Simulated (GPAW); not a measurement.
Records of electronic-structure calculations.

**Screening of a field by 1T-MnSeTe monolayer**

The cell holds 3 atoms: 1 Te, 1 Mn and 1 Se. Cell: a = 3.626 Å, b = 3.626 Å, c = 18.988 Å, α = 90.0°, β = 90.0°, γ = 120.0°. Vacuum lies along c.

| Property | Result |
| --- | --- |
| method | GPAW, PAW setups; slab in vacuum (and 2 further levels or steps) |
| program | GPAW 26.7.0 |
| settings of one run | mode pw, cutoff 400 eV, PBE, k mesh (9, 9), fermi-dirac smearing, smearing width 0.05 eV, nbands 160, dipole on, probe 5.8 Å, vac 8 Å, collinear spin, starting moments 0 4 0 μB |
| cost | 9 runs, 44 min in all on 1 thread of Arm Neoverse V1, shared host (the runs of this entry) |
| notes | The relaxation of atoms and cell ran in a fully periodic cell without the dipole layer, so the atoms of this polar layer felt a small spurious field. One magnetic start was tried; another order may lie lower. The layer’s cell and atoms come from the relaxation; spin-orbit coupling and temperature are left out. |
| work function, upper and lower face | 5.077 and 4.481 eV |
| dipole along the normal | -0.0376 e Å |
| induced dipole per field | 0.347 e Å per V/Å |
| out-of-plane polarisability per area, α/(ε0 A) | 5.51 Å |

The field induces 0.347 e Å per V/Å, a polarisable thickness α/(ε0 A) of 5.51 Å beside 2.99 Å between the outermost nuclei. A perfect conductor would give the distance between its two image planes; a dielectric of thickness t gives t(1 - 1/ε). The two faces differ by 0.60 eV, the step that the slab's dipole makes (e p/(ε0 A) gives 0.60 eV), so the dipole layer is needed.

[Hosts, paths, dates, database ids (printed as entryN), source tags and the programs' standing remarks are cut or masked in the printed files.]
